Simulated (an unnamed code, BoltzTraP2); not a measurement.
**Band extrema and thermoelectric coefficients of RbCuBr2 (invented, started as alpha-NaFeO2)**

Aim: where do the bands of RbCuBr2 (invented, started as alpha-NaFeO2) have their extrema, how heavy are electrons and holes, and what Seebeck coefficient follows?

Calculated with the unnamed code; DFT PBE, scalar-relativistic, plane waves, PAW.

Most raw output is cut from this account.

## 1. The structure

Symmetry: R-3m, No. 166, trigonal system. The conventional cell has a = 4.391 Å, b = 4.391 Å, c = 21.512 Å, α = 90.00°, β = 90.00°, γ = 120.00°. Nearest to Rb lie 6 Br at 3.11 Å. Cu has 6 Br at 3.11 Å nearest. Br has 3 Rb at 3.11 Å and 3 Cu at 3.11 Å nearest. Farther neighbours and most contacts between anions are not listed.

## 2. A first look on a coarse mesh

A cheap first run: it tells metal from semiconductor and sets the mesh and the occupations of what follows.

File input.yaml:

```yaml
crystal:
  lattice:
    - [2.195567, 1.267611, 7.17069]
    - [-2.195567, 1.267611, 7.17069]
    - [0.0, -2.535222, 7.17069]
  atoms:
    - { symbol: Rb, position: [1.0, 0.0, 0.0] }
    - { symbol: Cu, position: [0.5, 0.5, 0.5] }
    - { symbol: Br, position: [0.25, 0.25, 0.25] }
    - { symbol: Br, position: [0.75, 0.75, 0.75] }
kpoints:
  mp_grid: { grid: [6, 6, 6] }
hamiltonian:
  xc: pbe
scf:
  occupations: { method: gaussian, width: 0.1 }
output:
  forces: true
  stress: true
  eigenvalues: true
```

On the command line:

```console
> dft run input.yaml --threads 2 --pin off --max-ram 5120MiB --backend cpu --events-out ev --progress --plain --runs-dir out
```

Elapsed: 1.5 s, on 2 threads of Intel Xeon 6975P-C (Granite Rapids), shared host; peak memory 0.47 GiB.

This step gave:

- free energy: -15461.2645 eV
- pressure: 1.386 GPa
- energy per atom: -3865.3161 eV
- volume per atom: 29.94 Å³
- VBM k: 0, 0, -0.5
- CBM k: 0, 0, 0
- gap on the ground-state mesh: 1.139 eV
- direct gap on the ground-state mesh: 1.232 eV

Force by atom:

| atom | x (eV/Å) | y (eV/Å) | z (eV/Å) | size |
| --- | --- | --- | --- | --- |
| Rb1 | 0.00 | 0.00 | 0.00 | 0.00 |
| Cu2 | 0.00 | 0.00 | 0.00 | 0.00 |
| Br3 | 0.00 | 0.00 | -1.69 | 1.69 |
| Br4 | 0.00 | 0.00 | 1.69 | 1.69 |

The cell starts compressed (1.4 GPa), and the mesh shows a gap of 1.14 eV.

## 3. Rough relaxation

The start is far from rest, so a rough relaxation on the coarse mesh comes first.

input.yaml: that of step 2 with these lines changed.

```diff
@@ -20 +20,6 @@
   eigenvalues: true
+relax:
+  adjacent_minimum: "off"
+  f_tol: 0.05
+  max_steps: 80
+  cell: { stress_tol: 0.5 }
```

Elapsed: 9.8 s, on 2 threads; peak memory 0.5 GiB; 19 s of CPU time.

Step by step:

| step | energy less that of the first step (eV) | largest force component (eV/Å) | pressure (GPa) | volume (Å³) |
| --- | --- | --- | --- | --- |
| 1 | 0.0000 | 1.6865 | 1.39 | 119.74 |
| 2 | -0.5318 | 1.0168 | -0.42 | 121.54 |
| 3 | -0.8273 | 0.3450 | -0.54 | 118.20 |
| 4 | -0.8602 | 0.2255 | 0.33 | 114.29 |
| 5 | -0.8705 | 0.0019 | -0.09 | 115.72 |
| 6* | -0.8698 | 0.0019 | -0.09 | 115.72 |

Relaxation steps marked * repeat the geometry before them on a plane-wave basis chosen anew for their cell, so energy and pressure can jump there.

Forces are held to the 12 operations that the run works with; a distortion that breaks them can't arise in this run.

| conventional cell, symmetrised | before | after | change |
| --- | --- | --- | --- |
| a (Å) | 4.391 | 4.289 | -2.3 % |
| b (Å) | 4.391 | 4.289 | -2.3 % |
| c (Å) | 21.512 | 21.796 | +1.3 % |
| volume (Å³/atom) | 29.94 | 28.93 | -3.4 % |

The atoms that moved most (Å, as changes of fractional coordinates times the final cell):

| atom | dx | dy | dz | length |
| --- | --- | --- | --- | --- |
| Br4 | 0.000 | 0.000 | 0.478 | 0.478 |
| Br3 | 0.000 | 0.000 | -0.478 | 0.478 |

The relaxed structure:

```cif
data_structure
_symmetry_space_group_name_H-M 'P 1'
_symmetry_Int_Tables_number 1
_cell_length_a 7.6757
_cell_length_b 7.6757
_cell_length_c 7.6757
_cell_angle_alpha 32.444
_cell_angle_beta 32.444
_cell_angle_gamma 32.444
_cell_volume 115.72
loop_
_atom_site_label
_atom_site_type_symbol
_atom_site_fract_x
_atom_site_fract_y
_atom_site_fract_z
_atom_site_occupancy
Rb1 Rb 0.00000 0.00000 0.00000 1
Cu2 Cu 0.50000 0.50000 0.50000 1
Br3 Br 0.22805 0.22805 0.22805 1
Br4 Br 0.77195 0.77195 0.77195 1
```

This step gave:

```
free energy                         : -15462.1343 eV
pressure                            : -0.09028 GPa
energy per atom                     : -3865.5336 eV
volume per atom                     : 28.93 Å³
VBM k                               : -0.5, -0.5, -0.5
gap on the ground-state mesh        : 1.053 eV
direct gap on the ground-state mesh : 1.105 eV
```

The relaxation ends with a largest force component of 0.0019 eV/Å and a pressure of -0.09 GPa.

## 4. Relaxing the structure

Band edges move by tens of meV for each per cent of volume, so cell and ions are relaxed before anything is read from the bands.

File input.yaml:

```yaml
crystal:
  lattice:
    - [2.144276348, 1.2379985267, 7.2653616127]
    - [-2.144276348, 1.2379985267, 7.2653616127]
    - [0.0, -2.4759970535, 7.2653616127]
  atoms:
    - { symbol: Rb, position: [1.0, 0.0, 0.0] }
    - { symbol: Cu, position: [0.5, 0.5, 0.5] }
    - { symbol: Br, position: [0.2280496901, 0.2280496901, 0.2280496901] }
    - { symbol: Br, position: [0.7719503099, 0.7719503099, 0.7719503099] }
kpoints:
  mp_grid: { grid: [9, 9, 9] }
hamiltonian:
  xc: pbe
scf:
  occupations: { method: gaussian, width: 0.02 }
output:
  forces: true
  stress: true
  eigenvalues: true
  write_density: true
  write_potential: true
  elf: true
  volumetric_format: npy
relax:
  adjacent_minimum: "off"
  f_tol: 0.005
  max_steps: 80
  cell: { stress_tol: 0.05 }
```

The job ended after 25 s (2 threads; peak memory 0.6 GiB; 50 s of CPU time).

Step by step:

| step | energy less that of the first step (eV) | largest force component (eV/Å) | pressure (GPa) | volume (Å³) |
| --- | --- | --- | --- | --- |
| 1 | 0.0000 | 0.0020 | -0.09 | 115.72 |
| 2 | -0.0013 | 0.0161 | -0.06 | 115.47 |
| 3 | -0.0014 | 0.0471 | 0.14 | 114.56 |
| 4 | -0.0019 | 0.0035 | -0.01 | 115.18 |
| 5 | -0.0020 | 0.0008 | 0.01 | 115.09 |
| 6* | -0.0019 | 0.0008 | 0.01 | 115.09 |

Relaxation steps marked * repeat the geometry before them on a plane-wave basis chosen anew for their cell, so energy and pressure can jump there. Relaxation step 3 was tried and not accepted.

The run keeps the 12 symmetry operations that it works with, so distortions that break them were not tested.

| conventional cell, symmetrised | before | after | change |
| --- | --- | --- | --- |
| a (Å) | 4.289 | 4.255 | -0.8 % |
| b (Å) | 4.289 | 4.255 | -0.8 % |
| c (Å) | 21.796 | 22.019 | +1.0 % |
| volume (Å³/atom) | 28.93 | 28.77 | -0.5 % |

Final coordinates:

```cif
data_structure
_symmetry_space_group_name_H-M 'P 1'
_symmetry_Int_Tables_number 1
_cell_length_a 7.7399
_cell_length_b 7.7399
_cell_length_c 7.7399
_cell_angle_alpha 31.911
_cell_angle_beta 31.911
_cell_angle_gamma 31.911
_cell_volume 115.09
loop_
_atom_site_label
_atom_site_type_symbol
_atom_site_fract_x
_atom_site_fract_y
_atom_site_fract_z
_atom_site_occupancy
Rb1 Rb 0.00000 0.00000 0.00000 1
Cu2 Cu 0.50000 0.50000 0.50000 1
Br3 Br 0.22809 0.22809 0.22809 1
Br4 Br 0.77191 0.77191 0.77191 1
```

Numbers from this step:

```yaml
free_energy: -15462.1364 eV
pressure: 0.005787 GPa
energy_per_atom: -3865.5341 eV
volume_per_atom: 28.77 Å³
vbm_k: 0.4444, 0.4444, 0.4444
gap_on_the_ground_state_mesh: 1.050 eV
direct_gap_on_the_ground_state_mesh: 1.100 eV
```

Electrostatic potential energy in the ac plane of the conventional cell at fractional y = 0.000, with atoms of Rb and Cu and Br within 0.2 Å of it. With pseudopotentials it is smooth inside the atoms' cores, unlike the true potential.

Ten even steps from '0' (-62 eV) to '9' (10 eV), each cell a mean:
```
23689999999742
99999999999999
99999999999999
99999999999999
56899999999975
00489999999610
78999999999987
99999999999999
99999999999999
99999999999999
99999999999999
34699999999853
45799999999864
99999999999999
99999999999999
99999999999999
99999999999999
56899999999976
00489999999610
77999999999987
99999999999999
99999999999999
89999999999998
11589999998731
```
Columns run along a (4.3 Å; values clipped at the 3rd and 97th percentile), rows up along c (22.0 Å), edges of the conventional cell, whose origin can differ from the input's. Atoms in or near the plane, at fractional coordinates: Rb at (0.00, 0.00), Cu at (0.00, 0.50), Br at (0.00, 0.23), Br at (0.00, 0.77).

Valence density in the ac plane of the conventional cell at fractional y = 0.000, with atoms of Rb and Cu and Br within 0.2 Å of it. It is the smooth field of the valence electrons, not physical close to the nuclei.

Ten steps, logarithmic in the rise over the least value, from '0' (0 e/Å³) to '9' (26 e/Å³), each cell a mean:
```
44310000001234
00000000000000
00000111100000
00000011000000
22210000001122
23321000001332
22110000000122
00000000000000
00000000000000
00000000000000
10000111100000
97410000001259
86310000000247
00000111100000
00000000000000
00000000000000
00000000000000
22210000001122
23321000001332
22110000000122
00000011100000
00000111100000
11000000000011
44320000001344
```
Columns run along a (4.3 Å), rows up along c (22.0 Å), edges of the conventional cell, whose origin can differ from the input's. Atoms in or near the plane, at fractional coordinates: Rb at (0.00, 0.00), Cu at (0.00, 0.50), Br at (0.00, 0.23), Br at (0.00, 0.77).

ELF in the ac plane of the conventional cell at fractional y = 0.000, with atoms of Rb and Cu and Br within 0.2 Å of it. It is the smooth field of the valence electrons, not physical close to the nuclei.

Ten even steps from '_' (0.01) to '@' (0.84), each cell a mean:
```
##%%@@##--________..++%%@@%%
--::....::==****++--....::--
______::==**######++--..____
::::........::::::........::
%%%%%%**--..____..::==##%%%%
..==@@@@##--____..++%%@@##::
@@@@%%**--..______::==##@@@@
--::..__..--++++==::____..::
________..::----::..________
______..::--======--::..____
......::==**%%%%##++--......
**==::....::::::::......::++
==--......----==--::....::==
..__..::==##%%%%##**--......
______....::::--::::..______
________..::====--::________
==--::....::====--..__..--==
%%@@@@##==..______--**%%@@%%
..==@@@@##--..__..++%%@@##::
%%%%##++::..____....--**%%%%
....__....::----::::..____..
______::==**##%%##**--..____
++==::....--==++==::..::--==
++%%@@%%==________::**@@@@**
```
Columns run along a (4.3 Å), rows up along c (22.0 Å), edges of the conventional cell, whose origin can differ from the input's. Atoms in or near the plane, at fractional coordinates: Rb at (0.00, 0.00), Cu at (0.00, 0.50), Br at (0.00, 0.23), Br at (0.00, 0.77).

## 5. Tighter thresholds

The runs that follow take small differences, which need a base closer to rest than an ordinary relaxation gives.

File input.yaml:

```yaml
crystal:
  lattice:
    - [2.1276035351, 1.2283724737, 7.339680129]
    - [-2.1276035351, 1.2283724737, 7.339680129]
    - [0.0, -2.4567449474, 7.339680129]
  atoms:
    - { symbol: Rb, position: [1.0, 0.0, 0.0] }
    - { symbol: Cu, position: [0.5, 0.5, 0.5] }
    - { symbol: Br, position: [0.2280868318, 0.2280868318, 0.2280868318] }
    - { symbol: Br, position: [0.7719131682, 0.7719131682, 0.7719131682] }
kpoints:
  mp_grid: { grid: [9, 9, 9] }
hamiltonian:
  xc: pbe
scf:
  occupations: { method: fixed }
output:
  forces: true
  stress: true
  eigenvalues: true
relax:
  adjacent_minimum: "off"
  f_tol: 0.001
  max_steps: 60
  cell: { stress_tol: 0.01 }
```

Wall time 8.3 s (2 threads); peak memory 0.59 GiB.

Little changed from the start: no atom moved by 0.005 Å and no cell edge by 0.1 %.

Numbers from this step:

```
pressure : 0.005785 GPa
```

## 6. Bands over the whole zone

A mesh of 18×18×18 points at fixed density shows where the extrema lie and feeds the interpolation.

input.yaml, the sections that differ from step 5:

```yaml
kpoints:
  mp_grid: { grid: [9, 9, 9] }
  band_path:
    path:
      - [[0.0, 0.0, 0.0], [0.5, 0.5, 0.5], [0.81466031, 0.18533969, 0.5]]
      - [[0.5, -0.18533969, 0.18533969], [0.5, 0.0, 0.0], [0.0, 0.0, 0.0], [0.34266984, -0.34266984, 0.0]]
      - [[0.65733016, 0.0, 0.34266984], [0.5, 0.0, 0.5], [0.0, 0.0, 0.0]]
    npoints: 8
scf:
  occupations: { method: gaussian, width: 0.01 }
  n_extra_bands: 10
output:
  eigenvalues: true
  boltztrap: { nscf_kmesh: [18, 18, 18] }
checkpoint:
  read: start.run
  write: ck
  compress: false
  write_wavefunctions: false
  write_every: 100000
# crystal, hamiltonian: as in step 5
# relax: removed
```

It took 19 s on 2 threads; peak memory 1.1 GiB.

The electronic bands at the labelled points (eV, zero at the Fermi level of the run; v1 is the highest filled band, c1 the lowest empty one):

| point | v4 | v3 | v2 | v1 | c1 | c2 | c3 | c4 |
| --- | --- | --- | --- | --- | --- | --- | --- | --- |
| Γ | -1.30 | -1.21 | -0.57 | -0.57 | 0.53 | 3.17 | 3.37 | 5.21 |
| halfway | -1.30 | -1.21 | -0.55 | -0.55 | 0.99 | 3.01 | 3.11 | 5.27 |
| T | -1.30 | -1.21 | -0.52 | -0.52 | 1.62 | 2.56 | 2.95 | 5.04 |
| halfway | -1.19 | -1.16 | -0.82 | -0.65 | 2.33 | 3.08 | 4.07 | 4.39 |
| H2 | -1.15 | -1.14 | -0.77 | -0.72 | 2.83 | 4.02 | 4.15 | 5.51 |
| jump to H0 | -1.15 | -1.14 | -0.77 | -0.72 | 2.83 | 4.02 | 4.15 | 5.51 |
| halfway | -1.17 | -1.16 | -0.75 | -0.73 | 2.66 | 3.59 | 4.67 | 4.89 |
| L | -1.21 | -1.19 | -0.73 | -0.58 | 2.46 | 2.99 | 4.16 | 5.35 |
| halfway | -1.19 | -1.14 | -0.81 | -0.61 | 1.99 | 3.39 | 3.53 | 5.13 |
| Γ | -1.30 | -1.21 | -0.57 | -0.57 | 0.53 | 3.17 | 3.37 | 5.21 |
| halfway | -1.17 | -1.16 | -0.77 | -0.73 | 2.32 | 3.47 | 3.72 | 4.88 |
| S0 | -1.15 | -1.14 | -0.77 | -0.73 | 2.82 | 4.04 | 4.20 | 5.39 |
| jump to S2 | -1.15 | -1.14 | -0.77 | -0.73 | 2.82 | 4.04 | 4.20 | 5.39 |
| halfway | -1.18 | -1.18 | -0.76 | -0.66 | 2.43 | 3.27 | 4.00 | 5.54 |
| F | -1.21 | -1.19 | -0.77 | -0.62 | 2.04 | 2.90 | 3.70 | 6.39 |
| halfway | -1.19 | -1.15 | -0.75 | -0.60 | 2.15 | 3.04 | 3.57 | 5.05 |
| Γ | -1.30 | -1.21 | -0.57 | -0.57 | 0.53 | 3.17 | 3.37 | 5.21 |

The path shows an indirect gap of 1.05 eV (valence top at T, conduction bottom at Γ). The least direct gap is 1.10 eV.

## 7. Curvature at the band edges

Central differences along 13 directions give the curvature at each extremum. Two step lengths are used, which the caption names.

input.yaml, the sections that differ from step 6:

```yaml
kpoints:
  mp_grid: { grid: [9, 9, 9] }
output:
  eigenvalues: true
  eigenstates:
    kpoints:
      - [0.0, 0.0, 0.0]
      - [0.002708949, -0.002708949, 0.0]
      - [0.001564012, 0.001564012, -0.003128025]
      - [0.009345171, 0.009345171, 0.009345171]
      - [0.00302144, -0.000809592, -0.002211848]
      - [0.000809592, -0.00302144, 0.002211848]
      - [0.00852355, 0.004692518, 0.006608034]
      - [-0.004692518, -0.00852355, -0.006608034]
      [... 151 more points cut here ...]
# crystal, hamiltonian, scf, checkpoint: as in step 6
```

It took 7.7 s on 2 threads; peak memory 0.59 GiB; 15 s of CPU time.

Numbers from this step:

- gap: 1.049 eV
- least direct gap at the extrema: 1.100 eV

Principal masses from central differences at 0.008 and 0.03 1/Å; none where several bands meet, where no mass tensor could be fitted or where the gap at the point is too small for a parabola. Band extrema:

| band | point | k1 | k2 | k3 | valleys in the zone | degeneracy | E - E_VBM (eV) | direct gap there (eV) | m1 (m_e) | m2 (m_e) | m3 (m_e) | DOS mass of one valley (m_e) | conductivity mass (m_e) | non-parabolicity (1/eV) |
| --- | --- | --- | --- | --- | --- | --- | --- | --- | --- | --- | --- | --- | --- | --- |
| conduction | Γ | 0 | 0 | 0 | 1 | 1 | 1.049 | 1.1 | 0.282 | 0.283 | 0.317 | 0.294 | 0.293 | - |
| valence | T | -0.5 | -0.5 | -0.5 | 1 | 2 | 0 | 2.147 | - | - | - | - | - | - |
| valence | L | 0 | 0 | -0.5 | 3 | 1 | -0.053 | 3.039 | 1.11 | 4.31 | 15.1 | 4.16 | 2.5 | - |

Cartesian directions of the cell. Directional masses, by row:

| band | point | branch from the edge | offset from the edge (eV) | m along 100 (m_e) | m along 010 (m_e) | m along 001 (m_e) | m along 110 (m_e) | m along 101 (m_e) | m along 011 (m_e) | m along 111 (m_e) |
| --- | --- | --- | --- | --- | --- | --- | --- | --- | --- | --- |
| conduction | Γ | 1 | 0 | 0.284 | 0.283 | 0.318 | 0.283 | 0.299 | 0.299 | 0.293 |
| valence | T | 1 | 0 | 3.2 | 3.2 | 5.67 | 3.2 | 4.59 | 2.77 | 5.49 |
| valence | T | 2 | 0 | 0.795 | 0.795 | 5.67 | 0.795 | 1.34 | 1.66 | 1.02 |
| valence | L | 1 | 0 | 1.11 | 7.48 | 6.08 | 1.93 | 1.88 | 4.32 | 2.2 |

Band alignment, in eV, zero at the valence-band maximum:

|  | energy (eV) |
| --- | --- |
| conduction Γ | 1.05 |
| valence T | 0.00 |
| valence T | 0.00 |
| valence L | -0.05 |

The refined gap is 1.049 eV, within a few meV of the value on the ground-state mesh.

[end of part 1 of 2]

[Launcher and loader lines and one remark on files are left out of these logs.]

[Logs are printed without paths, hosts, clocks, repeated set-up lines and the standing remarks that a program may print on its own settings, such as how far it seeks lower states.]

[Hosts, paths, dates, database ids (printed as entryN), source tags and the programs' standing remarks are cut or masked in the printed files.]
